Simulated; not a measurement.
# Mg(0001) + 1 ML Br (hollow) / vacuum / Mg(0001): current against voltage, part 2 of 2

How does Mg(0001) + 1 ML Br (hollow) / vacuum / Mg(0001) conduct as the bias rises, and where does the voltage fall?

unnamed code; plane-wave DFT, PBE, PAW files; relaxation of a short slab with its outermost layers held (the session's first sound run).

So far. Step 2 (Relaxing the junction's middle): The largest force component on a free atom ends at 0.024 eV/Å, under the tolerance of 0.03, after 3 steps.

### 3. The bias sweep

Bulk layers are now laid under and over the relaxed middle, so that the leads repeat exactly. The density is solved on a 7×7 mesh with one point along the slab's normal, since vacuum closes the cell; the transmission takes a finer 16×16 mesh, because tunnelling weighs small parts of the zone. The current is taken at 300 K, and the energy step of 0.036 eV resolves that Fermi function; the density is filled with the wider smearing of 0.1 eV, which the coarser mesh needs. The outer part of each lead acts as a reservoir. Both signs of the bias are run because the two electrodes differ.

This step: plane-wave DFT, PBE, PAW files; density and current solved under bias between two reservoirs (Landauer), middle relaxed in a short slab, bulk layers laid on.

System of this step: Mg(0001) + 1 ML Br (hollow) / vacuum / Mg(0001). The cell holds 22 atoms: 21 Mg and 1 Br. Its edges and angles: a = 3.209 Å, b = 3.209 Å, c = 70.549 Å, α = 90.0°, β = 90.0°, γ = 120.0°. It derives from Mg. Regions: left lead, 12 atoms (11 Mg and 1 Br); right lead, 10 atoms (10 Mg). Vacuum lies along c.

input.yaml reads:

```yaml
crystal:
  lattice:
    - [3.20927, 0.0, 0.0]
    - [-1.604635, 2.7793093476, 0.0]
    - [0.0, 0.0, 70.5489241798]
  atoms:
    - { symbol: Mg, position: [0.0, 0.0, 0.0992219241] }
    - { symbol: Mg, position: [0.3333333333, 0.6666666667, 0.1361489932] }
    - { symbol: Mg, position: [0.0, 0.0, 0.1730760623] }
    - { symbol: Mg, position: [0.3333333333, 0.6666666667, 0.2100031315] }
    - { symbol: Mg, position: [0.0, 0.0, 0.2469302006] }
    - { symbol: Mg, position: [0.3333333333, 0.6666666667, 0.2838572697] }
    - { symbol: Mg, position: [0.0, 0.0, 0.3207843389] }
    - { symbol: Mg, position: [0.3333333333, 0.6666666667, 0.357711408] }
    - { symbol: Mg, position: [0.0, 0.0, 0.3946384771] }
    - { symbol: Mg, position: [0.3333333333, 0.6666666667, 0.4313453734] }
    - { symbol: Mg, position: [0.0, 0.0, 0.4677326116] }
    - { symbol: Br, position: [0.3333333333, 0.6666666667, 0.4930799845] }
    - { symbol: Mg, position: [0.0, 0.0, 0.5678275971] }
    - { symbol: Mg, position: [0.3333333333, 0.6666666667, 0.6053615229] }
    - { symbol: Mg, position: [0.0, 0.0, 0.642288592] }
    - { symbol: Mg, position: [0.3333333333, 0.6666666667, 0.6792156611] }
    - { symbol: Mg, position: [0.0, 0.0, 0.7161427303] }
    - { symbol: Mg, position: [0.3333333333, 0.6666666667, 0.7530697994] }
    - { symbol: Mg, position: [0.0, 0.0, 0.7899968685] }
    - { symbol: Mg, position: [0.3333333333, 0.6666666667, 0.8269239377] }
    - { symbol: Mg, position: [0.0, 0.0, 0.8638510068] }
    - { symbol: Mg, position: [0.3333333333, 0.6666666667, 0.9007780759] }
kpoints:
  mp_grid: { grid: [7, 7, 1] }
hamiltonian:
  xc: pbe
scf:
  occupations: { method: fermi_dirac, width: 0.1 }
  max_iter: 80
output:
  current_voltage:
    leads: [[3, 5], [17, 19]]
    bias: [0.5, -0.5, 1.0, -1.0]
    kmesh: [16, 16]
    de: 0.036
    electrode_ends: [11, 12]
  write_potential: true
  write_density: true
  volumetric_format: npy
  elf: true
```

Launch:

```sh
$ dft run input.yaml --threads 8 --pin off --max-ram 14336MiB --backend cpu --events-out ev --progress --plain --runs-dir out
```

Numbers of over 12 decimals in the logs are rounded to 6 here.

The program printed:

```text
[...]
Crystal: 22 atoms, lattice volume = 629.265 Å³
Basis set: ecut = 420 eV, 12487 PW (Γ)
Bands: 131, of which v1, the nominal top of the filled ones, is band 109 counted from 1 (108 counted from 0)
Symmetry: 6 space group operations
[...]
k-points: 8 of 49 (time reversal used)
[...]
SCF iter   1: F=—  HF=-43184.556212 eV  |F-HF|=—  |Δ(HF+E_count)|=         —  Δρ=8.16e-3  dr2=3.75e2  ethr=1.77e-3  ⟨swp⟩=11.6  Hψ=5008  notcnv=0  defer=24
[...]
SCF iter   8: F=-43183.418272 eV  HF=-43183.418272 eV  |F-HF|=2.28e-8  |Δ(HF+E_count)|=   1.37e-8  Δρ=1.09e-6  dr2=3.43e-8  ethr=4.61e-11  ⟨swp⟩=14.9  Hψ=3822  notcnv=0
SCF 1 converged in 8 iterations: F = -43183.418272 eV  dr2 = 3.43e-8
[...]
bias +0 V, iteration  1: dr2 1.90e-2 eV, mean Fermi level 3.9440 eV
bias +0 V, iteration  2: dr2 1.85e-4 eV, mean Fermi level 3.9467 eV
bias +0 V, iteration  3: dr2 2.16e-5 eV, mean Fermi level 3.9469 eV
bias +0 V, iteration  4: dr2 2.33e-6 eV, mean Fermi level 3.9470 eV
bias +0 V, iteration  5: dr2 4.20e-7 eV, mean Fermi level 3.9470 eV
bias +0 V, iteration  6: dr2 1.15e-8 eV, mean Fermi level 3.9470 eV
bias +0.5 V, iteration  1: dr2 9.01e1 eV, mean Fermi level 3.9044 eV
bias +0.5 V, iteration  2: dr2 1.51e1 eV, mean Fermi level 3.9386 eV
bias +0.5 V, iteration  3: dr2 1.89e-1 eV, mean Fermi level 3.9367 eV
bias +0.5 V, iteration  4: dr2 2.40e-3 eV, mean Fermi level 3.9380 eV
bias +0.5 V, iteration  5: dr2 1.61e-4 eV, mean Fermi level 3.9383 eV
bias +0.5 V, iteration  6: dr2 5.85e-5 eV, mean Fermi level 3.9383 eV
bias +0.5 V, iteration  7: dr2 1.66e-6 eV, mean Fermi level 3.9383 eV
bias +0.5 V, iteration  8: dr2 9.67e-7 eV, mean Fermi level 3.9383 eV
bias +0.5 V, iteration  9: dr2 4.22e-8 eV, mean Fermi level 3.9383 eV
bias -0.5 V, iteration  1: dr2 6.18e-4 eV, mean Fermi level 3.9551 eV
bias -0.5 V, iteration  2: dr2 9.76e-5 eV, mean Fermi level 3.9562 eV
bias -0.5 V, iteration  3: dr2 8.97e-6 eV, mean Fermi level 3.9566 eV
bias -0.5 V, iteration  4: dr2 3.72e-7 eV, mean Fermi level 3.9568 eV
bias -0.5 V, iteration  5: dr2 7.58e-8 eV, mean Fermi level 3.9568 eV
bias +1 V, iteration  1: dr2 1.74e-3 eV, mean Fermi level 3.9259 eV
bias +1 V, iteration  2: dr2 3.52e-4 eV, mean Fermi level 3.9278 eV
bias +1 V, iteration  3: dr2 5.50e-5 eV, mean Fermi level 3.9282 eV
bias +1 V, iteration  4: dr2 4.88e-6 eV, mean Fermi level 3.9285 eV
bias +1 V, iteration  5: dr2 1.50e-6 eV, mean Fermi level 3.9285 eV
bias +1 V, iteration  6: dr2 9.27e-8 eV, mean Fermi level 3.9285 eV
bias -1 V, iteration  1: dr2 2.07e-3 eV, mean Fermi level 3.9642 eV
bias -1 V, iteration  2: dr2 2.61e-4 eV, mean Fermi level 3.9656 eV
bias -1 V, iteration  3: dr2 1.11e-5 eV, mean Fermi level 3.9658 eV
bias -1 V, iteration  4: dr2 8.26e-7 eV, mean Fermi level 3.9659 eV
bias -1 V, iteration  5: dr2 9.44e-8 eV, mean Fermi level 3.9659 eV
transmission: 141 of 1410 steps passed
transmission: 282 of 1410 steps passed
[...]
transmission: 1440 of 1440 steps passed
[...]
SCF converged after 8 iterations
Free energy (F): -43183.418272 eV
[...]
Internal energy: -43183.119242 eV  (E = F + TS)
E sigma→0 (E₀):  -43183.268757 eV
Entropy (-TS):   -0.299030 eV (-13.592 meV/atom)
Fermi energy:    3.944935 eV
[...]
--- Band table (eV; the first three rows and the last of 8) ---
  k-point 0: bands = [... 105 lower, 1.8362, 2.2649, 2.5405, 3.2569, 3.2569, 3.2967, 3.6777, 4.2515, ... 18 higher]
  k-point 1: bands = [... 105 lower, 1.8871, 2.2206, 2.6387, 2.9090, 2.9407, 3.6711, 4.0492, 4.6199, ... 18 higher]
  k-point 2: bands = [... 105 lower, 2.4398, 2.9130, 3.3441, 3.7267, 4.0109, 4.7001, 5.0956, 5.5834, ... 18 higher]
  k-point 7: bands = [... 105 lower, 4.2781, 4.2846, 4.2990, 4.3112, 4.3279, 4.4004, 4.4342, 4.5772, ... 18 higher]
--- Current–voltage curve ---
  leads      : [3, 5] from 7.00 to 27.84 and [17, 19] from 42.71 to 63.55 Å, reservoirs outside 20.26 and 50.29
  electrodes : end at 34.79 and 40.06 Å
  density    : 176 bands, filled at a thermal energy of 1.000e-1 eV; current at 300 K
  bias (V)   current (A)   every other point   every other energy   edges, levels   drop (V)   electrons moved   misfit (meV)   iterations
        +0      0.0000e0            0.0000e0             0.0000e0        0.0000e0     +0.000            0.00e0           41.4   6
      +0.5     2.4092e-7           2.4135e-7            2.4093e-7      3.4866e-11     +0.495           8.15e-3           41.4   9
      -0.5    -2.1234e-7          -2.0771e-7           -2.1241e-7      9.3708e-11     -0.495          -8.15e-3           40.0   5
        +1     4.8144e-7           4.8477e-7            4.8145e-7      6.8691e-11     +0.991           1.63e-2           41.5   6
        -1    -4.3198e-7          -4.2565e-7           -4.3203e-7       1.6027e-9     -0.990          -1.63e-2           38.3   5
  At 0 V the conductance is 5.1651e-7 S, 5.7907e12 S/m².
```

Wall time 2.9 min (8 threads of AMD EPYC 9R14 (Zen 4), shared host); peak memory 4.1 GiB.

The column dr2 measures how far the density is from self-consistency, as an energy; F and HF (Harris–Foulkes) agree once it is small.

Numbers from this step:

```yaml
free_energy: -43183.4183 eV
energy_at_zero_smearing: -43183.2688 eV
fermi_energy: 3.945 eV
conductance_at_0_v: 5.79e12 S/m²
conductance_at_0_v_per_cell: 0.006666 G₀
current_at_0p5_v: 2.41e-7 A
voltage_drop_at_0p5_v: 0.4952 V
current_at_minus_0p5_v: -2.12e-7 A
voltage_drop_at_minus_0p5_v: -0.4952 V
current_at_1_v: 4.81e-7 A
voltage_drop_at_1_v: 0.9911 V
current_at_minus_1_v: -4.32e-7 A
voltage_drop_at_minus_1_v: -0.9898 V
cell_area: 8.920 Å²
i_v_at_the_lowest_positive_bias_per_cell: 0.006219 G₀
```

Cell area 8.920 Å². Current through one cell, I against bias:

```
bias (V)  current through one cell, I (nA)
  -1.000                              -432
  -0.500                              -212
   0.000                                 0
   0.500                               241
   1.000                               481
```

Curves for up to five of the biases; the window between the two Fermi levels is ±V/2. Transmission per spin, zone mean against energy, zero at the mean Fermi level; read off at these points:

```
energy (eV)      0 V    0.5 V   -0.5 V      1 V     -1 V
     -0.792        -        -        -  0.00237  0.00243
     -0.720        -        -        -  0.00286  0.00209
     -0.648        -        -        -  0.00250  0.00239
     -0.612        -        -        -  0.00209  0.00228
     -0.540        -  0.00315  0.00260  0.00274  0.00270
     -0.468        -  0.00339  0.00286  0.00328  0.00308
     -0.396        -  0.00391  0.00336  0.00347  0.00328
     -0.360        -  0.00409  0.00345  0.00345  0.00325
     -0.288  0.00485  0.00442  0.00373  0.00395  0.00354
     -0.216  0.00530  0.00466  0.00406  0.00449  0.00408
     -0.144  0.00580  0.00513  0.00439  0.00502  0.00451
     -0.108  0.00604  0.00559  0.00477  0.00520  0.00455
     -0.036  0.00644  0.00590  0.00526  0.00530  0.00491
      0.000  0.00662  0.00615  0.00537  0.00547  0.00512
      0.036  0.00690  0.00642  0.00563  0.00559  0.00527
      0.108  0.00748  0.00705  0.00618  0.00652  0.00606
      0.144  0.00769  0.00732  0.00650  0.00732  0.00664
      0.216  0.00830  0.00750  0.00687  0.00786  0.00684
      0.288  0.00897  0.00829  0.00751  0.00848  0.00739
      0.360        -  0.00942  0.00887  0.00924  0.00814
      0.396        -  0.00974  0.00917  0.00959  0.00849
      0.468        -   0.0108  0.00984   0.0104  0.00922
      0.540        -   0.0115   0.0107   0.0129   0.0100
      0.612        -        -        -   0.0125   0.0108
      0.648        -        -        -   0.0128   0.0111
      0.720        -        -        -   0.0146   0.0119
      0.792        -        -        -   0.0154   0.0130
```

Open channels of the leads at 0 V, zone mean against energy, zero at the Fermi level:

```
energy (eV)  channels left  channels right
     -0.288          0.848           0.848
     -0.252          0.824           0.824
     -0.216          0.871           0.871
     -0.180          0.895           0.895
     -0.144          0.941           0.941
     -0.108          0.941           0.941
     -0.072          0.941           0.941
     -0.036          0.941           0.941
      0.000          0.918           0.918
      0.036           1.06            1.06
      0.072           1.06            1.06
      0.108          0.965           0.965
      0.144          0.941           0.941
      0.180           1.08            1.08
      0.216           1.01            1.01
      0.252           1.01            1.01
      0.288           1.01           0.965
```

Hartree potential energy less that at 0 V, planar mean against z:

```
z (Å)  0.5 V (eV)  -0.5 V (eV)  1 V (eV)  -1 V (eV)
    0     -0.0172      0.00548   -0.0296     0.0149
    5       0.224       -0.228     0.448     -0.454
   10       0.241       -0.240     0.481     -0.479
   15       0.241       -0.240     0.481     -0.480
   20       0.240       -0.235     0.479     -0.470
   25       0.240       -0.239     0.478     -0.477
   30       0.238       -0.238     0.477     -0.477
   35       0.178       -0.177     0.356     -0.354
   40      -0.257        0.257    -0.516      0.513
   45      -0.257        0.257    -0.516      0.513
   50      -0.255        0.259    -0.511      0.516
   55      -0.258        0.260    -0.517      0.518
   60      -0.259        0.261    -0.518      0.520
   65      -0.260        0.258    -0.521      0.516
   70     -0.0450       0.0331   -0.0844     0.0696
```

ELF in the ca plane at fractional y = 0.667, with atoms of Mg and Br within 0.2 Å of it. It is the smooth field of the valence electrons, not physical close to the nuclei.

Ten even steps from '0' (0.00) to '9' (0.88), each cell a mean:
```
55541001456544566520002333210000013553101245
55531001456555566510002222210000013553100245
35653113565211256631126888864100013565222455
12666556652122116642258988997410003577766664
21577776650343314643368611698510003578887763
21577776640333314643368500698510003578887763
12566556651133115642368977998410003577776664
24653223564111146631137899975200003565323455
```
Columns run along c (16.0 Å, from fractional 0.37 to 0.59 of the cell), rows up along a (3.2 Å). Atoms in or near the plane, at fractional coordinates: Mg at (0.43, 0.33), Br at (0.49, 0.33).

Electrostatic potential energy in the ca plane at fractional y = 0.667, with atoms of Mg and Br within 0.2 Å of it. With pseudopotentials it is smooth inside the atoms' cores, unlike the true potential.

Values in eV, 5 rows by 16 columns, each cell a mean:
```
  5   1  -1   5   4   5   2  -3   4   6   8   8   7   3  -2   4
  4   2   1   4   0   3   3   0   1   1   8   8   7   4   0   4
 -4   5   5   2 -32 -11   5   4 -27 -38   6   8   7   6   5   4
 -7   5   5   2 -43 -17   5   4 -34 -46   5   8   8   6   5   4
  2   4   2   4  -8  -1   4   1  -7 -11   7   8   7   5   2   4
```
Columns run along c (16.0 Å, from fractional 0.37 to 0.59 of the cell; values clipped at the 3rd and 97th percentile), rows up along a (3.2 Å). Atoms in or near the plane, at fractional coordinates: Mg at (0.43, 0.33), Br at (0.49, 0.33).

Valence density in the ca plane at fractional y = 0.667, with atoms of Mg and Br within 0.2 Å of it. It is the smooth field of the valence electrons, not physical close to the nuclei.

Values in e/Å³, 5 rows by 16 columns, each cell a mean:
```
 0  0  0  0  0  0  0  0  0  0  0  0  0  0  0  0
 0  0  0  0  0  0  0  0  0  0  0  0  0  0  0  0
 0  0  0  0  5  1  0  0  1  1  0  0  0  0  0  0
 0  0  0  0 11  2  0  0  1  1  0  0  0  0  0  0
 0  0  0  0  0  0  0  0  1  1  0  0  0  0  0  0
```
Columns run along c (16.0 Å, from fractional 0.37 to 0.59 of the cell), rows up along a (3.2 Å). Atoms in or near the plane, at fractional coordinates: Mg at (0.43, 0.33), Br at (0.49, 0.33).

The biased cycles converged, and the potential of a lead differs from one period to the next by at most 41 meV, within some hundredths of an eV as wanted.

By hand: at 1 V the transmission averages 0.00616 per spin between −V/2 and V/2, so I ≈ G0 T V = 7.748×10⁻⁵ S × 0.00616 × 1 V = 4.8e-7 A, against 4.8e-7 A from the program's sum.

### 4. Slope of the curve

This step: plane-wave DFT, PBE, PAW files; density and current solved under bias between two reservoirs (Landauer), differences of the sweep.

dI/dV by differences against bias:

```
bias (V)  dI/dV by differences (G0 a cell)
  -0.750                           0.00567
  -0.250                           0.00548
   0.250                           0.00622
   0.750                           0.00621
```

Rectification, by row:

```
|V| (V)  I(+V) / |I(-V)|
    0.5            1.135
      1            1.114
```

### 5. What came out

* conductance at 0 V: 5.8e12 S/m²
* current density at -1 V: -4.84e12 A/m²
* current density at -0.5 V: -2.38e12 A/m²
* current density at 0.5 V: 2.70e12 A/m²
* current density at 1 V: 5.40e12 A/m²
* voltage drop at 1 V: 0.991 V

**Reading.** The junction passes 5.4e12 A/m² at 1 V and has a conductance of 5.8e12 S/m² at 0 V. With 0.0067 G0 per surface cell the junction is in the tunnelling regime. 99.1 % of the bias falls between the cuts in the two leads at 1 V, the rest at the reservoirs. From 0.5 to 1 V in size, I/V changes by a factor of 1.00 on the positive branch (near linear) and 1.0 on the negative one (near linear). At ±1 V the current is 1.1 times larger when the lower lead has the higher Fermi level, and the half mesh gives the same sense (1.1). On every other k-point the current differs by up to 2.2 % (at -0.5 V), a sign, though no proof, that the mesh serves. After relaxation the Br layer stands 1.8 Å over the lower face and 5.3 Å under the upper one. A full monolayer in a 1×1 cell is an idealisation; many of these adsorbates order at lower coverage.

[Logs are printed without paths, hosts, clocks, repeated set-up lines and the standing remarks that a program may print on its own settings, such as how far it seeks lower states.]

[Hosts, paths, dates, database ids (printed as entryN), source tags and the programs' standing remarks are cut or masked in the printed files.]
